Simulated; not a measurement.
## CuF (model cell, started as wurtzite): phonons and vibrational spectra

Aim: the vibrations of CuF (model cell, started as wurtzite), their spectra, and whether the structure is stable.

Calculated with an electronic-structure code; DFT PBEsol, scalar-relativistic, plane waves, PAW.

The structure was built from a prototype and need not be the compound's stable phase.

### Step 1. The starting structure

It takes space group P6_3mc (No. 186, hexagonal). The conventional cell has a = 3.224 Å, b = 3.224 Å, c = 5.264 Å, α = 90.00°, β = 90.00°, γ = 120.00°. Nearest to Cu lie 4 F at 1.97 Å. Nearest to F lie 4 Cu at 1.97 Å. Farther neighbours and most contacts between anions are not listed.

Structure file:

```cif
data_structure
_symmetry_space_group_name_H-M 'P 1'
_symmetry_Int_Tables_number 1
_cell_length_a 3.2235
_cell_length_b 3.2235
_cell_length_c 5.2640
_cell_angle_alpha 90.000
_cell_angle_beta 90.000
_cell_angle_gamma 120.000
_cell_volume 47.37
loop_
_atom_site_label
_atom_site_type_symbol
_atom_site_fract_x
_atom_site_fract_y
_atom_site_fract_z
_atom_site_occupancy
Cu1 Cu 0.33333 0.66667 0.00000 1
Cu2 Cu 0.66667 0.33333 0.50000 1
F3 F 0.33333 0.66667 0.37500 1
F4 F 0.66667 0.33333 0.87500 1
```

### Step 2. Rough relaxation

The start is far from rest, so a relaxation with loose tolerances brings it close first.

The input, input.yaml:

```yaml
crystal:
  lattice:
    - [3.22353, 0.0, 0.0]
    - [-1.61176, 2.79166, 0.0]
    - [0.0, 0.0, 5.26402]
  atoms:
    - { symbol: Cu, position: [0.333333, 0.666667, 0.0] }
    - { symbol: Cu, position: [0.666667, 0.333333, 0.5] }
    - { symbol: F, position: [0.333333, 0.666667, 0.375] }
    - { symbol: F, position: [0.666667, 0.333333, 0.875] }
kpoints:
  mp_grid: { grid: [9, 9, 4] }
hamiltonian:
  xc: pbesol
scf:
  occupations: { method: gaussian, width: 0.1 }
output:
  forces: true
  stress: true
  eigenvalues: true
relax:
  adjacent_minimum: "off"
  f_tol: 0.05
  max_steps: 80
  cell: { stress_tol: 0.5 }
```

On the command line:

```bash
dft run input.yaml --threads 4 --pin off --max-ram 7168MiB --backend cpu --events-out ev --progress --plain --runs-dir out
```

Numbers of over 12 decimals in the logs are rounded to 6 here.

Output:

```text
[...]
cell:  # Å, volume = 44.2879 Å³
    - [2.752212, -2.4646742210242106e-6, -8.132051945497619e-18]
    - [-1.376104, 2.383487, 4.066019665959132e-18]
    - [-1.3279626812020034e-17, 0, 6.751355]
  atoms:
    - { symbol: Cu, position: [0.333333, 0.666667, 0.047023] }
    - { symbol: Cu, position: [0.666667, 0.333333, 0.547023] }
    - { symbol: F, position: [0.333333, 0.666667, 0.327977] }
    - { symbol: F, position: [0.666667, 0.333333, 0.827977] }
[key lines of the parts left out:]
SCF converged after 7 iterations
Free energy (F): -14776.253661 eV
Fermi energy:    10.096163 eV
P = ⅓ Tr σ = 0.1358 GPa (1.358 kbar)
```

The job ended after 23 s (4 threads of Arm Neoverse V2, shared host; peak memory 0.34 GiB).

This run has no spin polarisation, although Cu can carry a moment.

Step by step:

```tsv
step	energy less that of the first step (eV)	largest force component (eV/Å)	pressure (GPa)	volume (Å³)
1	0.0000	0.0391	13.91	47.37
2	-0.1496	0.0846	7.40	49.73
3	-0.2211	0.1504	0.61	52.80
4	-0.2292	0.2150	-0.60	53.31
5	-0.2812	0.3734	-4.10	54.17
6	-0.3715	0.2138	-7.09	53.54
7	-0.5219	0.4517	-3.19	49.33
8	-0.4109	0.6052	14.24	42.83
9	-0.5952	0.1777	-0.91	46.99
10	-0.6268	0.0386	0.34	45.03
11	-0.6283	0.0275	-0.47	44.86
12	-0.6289	0.0005	0.03	44.77
13*	-0.8179	0.0845	5.07	44.77
14	-0.9007	0.0316	2.46	44.41
15	-0.9206	0.0019	0.05	44.29
16*	-0.9230	0.0058	0.14	44.29
```

Relaxation steps marked * repeat the geometry before them on a plane-wave basis chosen anew for their cell, so energy and pressure can jump there. Relaxation step 8 was tried and not accepted.

Forces are held to the 12 operations that the run works with; a distortion that breaks them can't arise in this run.

```tsv
cell as run	before	after	change
a (Å)	3.224	2.752	-14.6 %
b (Å)	3.224	2.752	-14.6 %
c (Å)	5.264	6.751	+28.3 %
volume (Å³/atom)	11.84	11.07	-6.5 %
```

The atoms that moved most (Å, as changes of fractional coordinates times the final cell):

```tsv
atom	dx	dy	dz	length
Cu2	0.000	0.000	0.317	0.317
F4	0.000	0.000	-0.317	0.317
F3	0.000	0.000	-0.317	0.317
Cu1	0.000	0.000	0.317	0.317
```

Final coordinates:

```xyz
4
Lattice="2.7522 0.0000 0.0000 -1.3761 2.3835 0.0000 0.0000 0.0000 6.7514" Properties=species:S:1:pos:R:3 pbc="T T T"
Cu    0.0000    1.5890    0.3175
Cu    1.3761    0.7945    3.6931
F     0.0000    1.5890    2.2143
F     1.3761    0.7945    5.5900
```

Numbers from this step:

* pressure: 0.1358 GPa
* volume per atom: 11.07 Å³
* gap on the k-mesh: 0 eV

In this step the volume went from 11.84 to 11.07 Å³/atom.

### Step 3. Bringing the structure to rest

Harmonic phonons are second derivatives at a point where the forces vanish, and they are wanted at zero stress, so atoms and cell are relaxed first.

The input, input.yaml:

```yaml
crystal:
  lattice:
    - [2.7522124174, -2.4647e-06, 0.0]
    - [-1.3761040742, 2.3834871024, 0.0]
    - [0.0, 0.0, 6.751355334]
  atoms:
    - { symbol: Cu, position: [0.3333333333, 0.6666666667, 0.0470232114] }
    - { symbol: Cu, position: [0.6666666667, 0.3333333333, 0.5470232114] }
    - { symbol: F, position: [0.3333333333, 0.6666666667, 0.3279767886] }
    - { symbol: F, position: [0.6666666667, 0.3333333333, 0.8279767886] }
kpoints:
  mp_grid: { grid: [15, 15, 6] }
hamiltonian:
  xc: pbesol
scf:
  occupations: { method: gaussian, width: 0.1 }
output:
  forces: true
  stress: true
  eigenvalues: true
relax:
  adjacent_minimum: "off"
  f_tol: 0.005
  max_steps: 80
  cell: { stress_tol: 0.05 }
```

Output:

```text
[...]
Crystal: 4 atoms, lattice volume = 44.288 Å³
Basis set: ecut = 420 eV, 857 PW (Γ), exchange–correlation on 40×40×96 points (8 copies of the dense FFT grid, shifted against one another)
Bands: 32, of which v1, the nominal top of the filled ones, is band 26 counted from 1 (25 counted from 0)
Symmetry: 12 space group operations
[...]
k-points: 108 of 1350 (time reversal used)
[...]
--- Relaxed structure (4 steps of the walk, 4 accepted, 2 SCFs on fresh bases) ---
[...]
cell:  # Å, volume = 44.3396 Å³
    - [2.753369, -2.4657403208372354e-6, 0]
    - [-1.376683, 2.384489, 0]
    - [0, 0, 6.753555]
  atoms:
    - { symbol: Cu, position: [0.333333, 0.666667, 0.046999] }
    - { symbol: Cu, position: [0.666667, 0.333333, 0.546999] }
    - { symbol: F, position: [0.333333, 0.666667, 0.328001] }
    - { symbol: F, position: [0.666667, 0.333333, 0.828001] }
[key lines of the parts left out:]
SCF converged after 7 iterations
Free energy (F): -14776.253367 eV
Fermi energy:    10.080966 eV
P = ⅓ Tr σ = 0.0077 GPa (0.077 kbar)
```

Wall time 18 s (4 threads); peak memory 0.42 GiB; 68 s of CPU time.

Little changed from the start: no atom moved by 0.005 Å and no cell edge by 0.1 %.

Numbers from this step:

```yaml
pressure: 0.007661 GPa
volume_per_atom: 11.08 Å³
```

In this step the volume went from 11.07 to 11.08 Å³/atom.

### Step 4. Tight relaxation

Phonons need a cell at rest on their own settings, so the relaxation is repeated with tight tolerances on forces and stress on the k mesh and occupations of the first response run.

The input, input.yaml:

```yaml
crystal:
  lattice:
    - [2.7533694582, -2.4657e-06, 0.0]
    - [-1.3766825937, 2.3844891297, 0.0]
    - [0.0, 0.0, 6.7535552937]
  atoms:
    - { symbol: Cu, position: [0.3333333333, 0.6666666667, 0.0469990062] }
    - { symbol: Cu, position: [0.6666666667, 0.3333333333, 0.5469990062] }
    - { symbol: F, position: [0.3333333333, 0.6666666667, 0.3280009938] }
    - { symbol: F, position: [0.6666666667, 0.3333333333, 0.8280009938] }
kpoints:
  mp_grid: { grid: [15, 15, 6] }
hamiltonian:
  xc: pbesol
scf:
  occupations: { method: methfessel_paxton, width: 0.15 }
output:
  forces: true
  stress: true
  eigenvalues: true
relax:
  adjacent_minimum: "off"
  f_tol: 0.001
  max_steps: 60
  cell: { stress_tol: 0.01 }
```

Output:

```text
[...]
Crystal: 4 atoms, lattice volume = 44.340 Å³
Basis set: ecut = 420 eV, 857 PW (Γ), exchange–correlation on 40×40×96 points (8 copies of the dense FFT grid, shifted against one another)
Bands: 32, of which v1, the nominal top of the filled ones, is band 26 counted from 1 (25 counted from 0)
Symmetry: 12 space group operations
[...]
k-points: 108 of 1350 (time reversal used)
[...]
--- Relaxed structure (5 steps of the walk, 5 accepted, 2 SCFs on fresh bases) ---
[...]
cell:  # Å, volume = 44.3309 Å³
    - [2.753382, -2.465735385996848e-6, 0]
    - [-1.376689, 2.384500, 0]
    - [0, 0, 6.752159]
  atoms:
    - { symbol: Cu, position: [0.333333, 0.666667, 0.047034] }
    - { symbol: Cu, position: [0.666667, 0.333333, 0.547034] }
    - { symbol: F, position: [0.333333, 0.666667, 0.327966] }
    - { symbol: F, position: [0.666667, 0.333333, 0.827966] }
[key lines of the parts left out:]
SCF converged after 7 iterations
Free energy (F): -14776.248748 eV
Fermi energy:    9.997529 eV
P = ⅓ Tr σ = 0.0015 GPa (0.015 kbar)
```

Elapsed: 21 s, on 4 threads; peak memory 0.42 GiB.

Little changed from the start: no atom moved by 0.005 Å and no cell edge by 0.1 %.

This step gave:

```yaml
pressure: 0.001459 GPa
gap_on_the_k_mesh: 0.08065 eV
direct_gap_on_mesh: 0.4231 eV
```

The largest force component left is 0.047 meV/Å and the pressure is 0.001 GPa, within the tolerances set. The cell now holds 11.08 Å³/atom.

### Step 5. Zone-centre response

The zone centre comes first: it holds the modes that light can see, as far as symmetry allows. No field response is asked, and the gap on the mesh is small against the smearing.

input.yaml, the sections that differ from step 4:

```yaml
crystal:
  lattice:
    - [2.7533824351, -2.4657e-06, 0.0]
    - [-1.3766890822, 2.384500368, 0.0]
    - [0.0, 0.0, 6.7521585394]
  atoms:
    - { symbol: Cu, position: [0.3333333333, 0.6666666667, 0.047034047] }
    - { symbol: Cu, position: [0.6666666667, 0.3333333333, 0.547034047] }
    - { symbol: F, position: [0.3333333333, 0.6666666667, 0.327965953] }
    - { symbol: F, position: [0.6666666667, 0.3333333333, 0.827965953] }
output:
  eigenvalues: true
phonons:
  method: dfpt
# kpoints, hamiltonian, scf: as in step 4
# relax: removed
```

Output:

```text
[...]
Crystal: 4 atoms, lattice volume = 44.331 Å³
Basis set: ecut = 420 eV, 857 PW (Γ), exchange–correlation on 40×40×96 points (8 copies of the dense FFT grid, shifted against one another)
Bands: 32, of which v1, the nominal top of the filled ones, is band 26 counted from 1 (25 counted from 0)
Symmetry: 12 space group operations
k-points: 368 of 1350 (irreducible under 2 space group operations, time reversal used)
[...]
SCF iter   1: F=—  HF=-14776.290029 eV  |F-HF|=—  |Δ(HF+E_count)|=         —  Δρ=2.26e-2  dr2=1.44e-1  ethr=1.77e-3  ⟨swp⟩=5.0  Hψ=41284  notcnv=0
[...]
SCF iter   9: F=-14776.248748 eV  HF=-14776.248748 eV  |F-HF|=7.28e-12  |Δ(HF+E_count)|=  2.06e-10  S|Δr|=    0.00e0  Δρ=1.24e-7  dr2=2.45e-12  ethr=1.00e-12  ⟨swp⟩=8.8  Hψ=66246  notcnv=0
SCF 1 converged in 9 iterations: F = -14776.248748 eV  dr2 = 2.45e-12
[...]
DFPT response loops at Γ: preconditioner auto → Kerker (q_TF=auto, 2.802 Å⁻¹) (partly filled bands, converged f_vac=0.031); β = 1.00, the filter's whole step (`scf.mixing.beta` (0.50) is not read by the response loops under this deck's `scf.mixing.preconditioner`; to damp them name `kerker` or `kerker_dos`, under which they read `scf.mixing.beta`, and type it under 1.00, their step now; both keys bind the ground state too); Broyden in place of MSR1
SCF converged after 9 iterations
[...]
Free energy (F): -14776.248748 eV
[...]
Internal energy: -14776.258442 eV  (E = F + TS)
E sigma→0 (E₀):  -14776.251171 eV
Entropy (-TS):   0.009694 eV (2.423 meV/atom)
Fermi energy:    9.997528 eV
[...]
--- Band table (eV; the first three rows and the last of 368) ---
  k-point 0: bands = [... 22 lower, 9.0644, 9.0644, 9.6098, 9.6098, 10.0328, 13.1977, 15.7825, 21.5616, ... 2 higher]
  k-point 1: bands = [... 22 lower, 9.1095, 9.1095, 9.5776, 9.5776, 10.1488, 12.7616, 16.2760, 20.8566, ... 2 higher]
  k-point 2: bands = [... 22 lower, 9.2213, 9.2213, 9.4876, 9.4876, 10.5137, 11.9343, 17.2907, 19.6711, ... 2 higher]
  k-point 367: bands = [... 22 lower, 9.2194, 9.5337, 9.7377, 9.8865, 13.1822, 14.1203, 19.5022, 19.7382, ... 2 higher]
--- Phonons (Γ-DFPT): 4 representative perturbations + reference, on 368 of 1350 k-points (Σ response iterations 14) ---
  k mesh reduced under 2 symmetry operations, with k and −k counted as one. Each operation leaves every solved perturbation unchanged. A smaller set is not used because it would not reduce the number of displacements times k-points to solve
  ASR residual: 1.279e-4 → 0.000e0 eV/Å²; symmetrization residual: 1.135e-4 eV/Å²
  ASR residual per site (eV/Å²): 1.06e-4 1.06e-4 1.28e-4 1.28e-4
  Γ frequencies (cm⁻¹): -55.31 -55.31 -48.91 -48.91 0.00 0.00 0.00 109.24 109.24 269.01 423.42 438.27
  non-analytic LO–TO correction: not included (Born effective charges unavailable; polar crystals: no LO–TO splitting at Γ)
```

It took 64 s on 4 threads; peak memory 1.8 GiB; 4 min of CPU time.

In the SCF lines HF is the Harris–Foulkes energy and dr2 the Hartree energy of the density residual, in eV; the loop may stop once dr2 is under the threshold and the program's other checks hold. Hψ counts applications of the Hamiltonian.

This step gave:

```yaml
sum_rule_residual_before_enforcement: 1.28e-4 eV/Å²
point_group: 6mm
highest_optical_mode_at_the_zone_centre_no_lo_to_term: 438.3 cm⁻¹
lowest_optical_zone_centre_mode: -55.31 cm⁻¹
```

Patterns of degenerate modes are one choice out of their space. The modes at Γ (shares of kinetic energy by element, %) (negative means imaginary):

```tsv
mode	frequency (cm⁻¹)	symmetry	Cu %	F %
1	-55.3	E1	23	77
2	-55.3	E1	23	77
3	-48.9	E2	97	3
4	-48.9	E2	97	3
5	0.0	acoustic	77	23
6	0.0	acoustic	77	23
7	0.0	acoustic	77	23
8	109.2	E2	3	97
9	109.2	E2	3	97
10	269.0	B1	95	5
11	423.4	A1	23	77
12	438.3	B1	5	95
```

Displacements in mode 2 (-55.3 cm⁻¹), the largest set to 1:
```
Cu1  0.02 -0.30  0.00
Cu2  0.02 -0.30  0.00
F3  -0.07  1.00  0.00
F4  -0.07  1.00  0.00
```

Displacements in mode 8 (109.2 cm⁻¹), the largest set to 1:
```
Cu1 -0.01  0.10  0.00
Cu2  0.01 -0.10  0.00
F3   0.11 -1.00  0.00
F4  -0.11  1.00  0.00
```

Before it was imposed, the acoustic sum rule was missed by 1.3e-4 eV/Å². Small misses are needed for a sound result but don't prove that mesh and cutoff are converged. The lowest optical mode is imaginary, 55.3i cm⁻¹, so the energy falls along it.

(Continued in part 2 of 2.)

[Logs are printed without paths, hosts, clocks, repeated set-up lines and the standing remarks that a program may print on its own settings, such as how far it seeks lower states.]

[Hosts, paths, dates, database ids (printed as entryN), source tags and the programs' standing remarks are cut or masked in the printed files.]
